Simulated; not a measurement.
Computed results, one entry a study.

### The 2H-MoS2 bilayer (2H stacking) between two gates

The cell holds 6 atoms: 4 S and 2 Mo. Cell: a = 3.152 Å, b = 3.152 Å, c = 48.695 Å, α = 90.0°, β = 90.0°, γ = 120.0°. Regions: layer 1: 2H-MoS2, 3 atoms (2 S and 1 Mo); layer 2: 2H-MoS2, 3 atoms (2 S and 1 Mo). Vacuum lies along c.

```yaml
method: plane-wave DFT, PBE-D3(BJ), built-in PAW (and 1 further level or step)
program: unnamed code
settings_of_one_run: cutoff 420 eV, 30×30×1 k-mesh, Fermi-Dirac occupations, smearing width 0.05 eV, 2 layers, stack 2H-MoS2 bilayer (2H stacking), gates two, opposite, displacement field 0, distance from the layer to a gate 5 Å
cost: 9 runs, 5.5 min in all on 4 threads of Intel Xeon 6975P-C (Granite Rapids), shared host (the runs of this entry)
notes: The program’s warnings: xc potential rough in thin density. Spin-orbit coupling is left out, which matters for the bands of elements this heavy.
gap_with_uncharged_gates: 1.21 eV
electrostatic_distance_between_the_gates: 8.92 Å
geometric_distance_between_the_gates: 19.2 Å
gap_at_5p43_v_nm: 0.998 eV
```

The gap goes from 1.21 to 1.00 eV at 5.4 V/nm. The layers screen the field: the voltage is that of a vacuum gap 10.3 Å narrower than the real distance.

[Logs are printed without paths, hosts, clocks, repeated set-up lines and the standing remarks that a program may print on its own settings, such as how far it seeks lower states.]

[Hosts, paths, dates, database ids (printed as entryN), source tags and the programs' standing remarks are cut or masked in the printed files.]

[Maps of the electrostatic potential energy from the program leave out the sawtooth potential of an applied field or a dipole correction, so their vacuum need not be flat; planar profiles and work functions include it.]
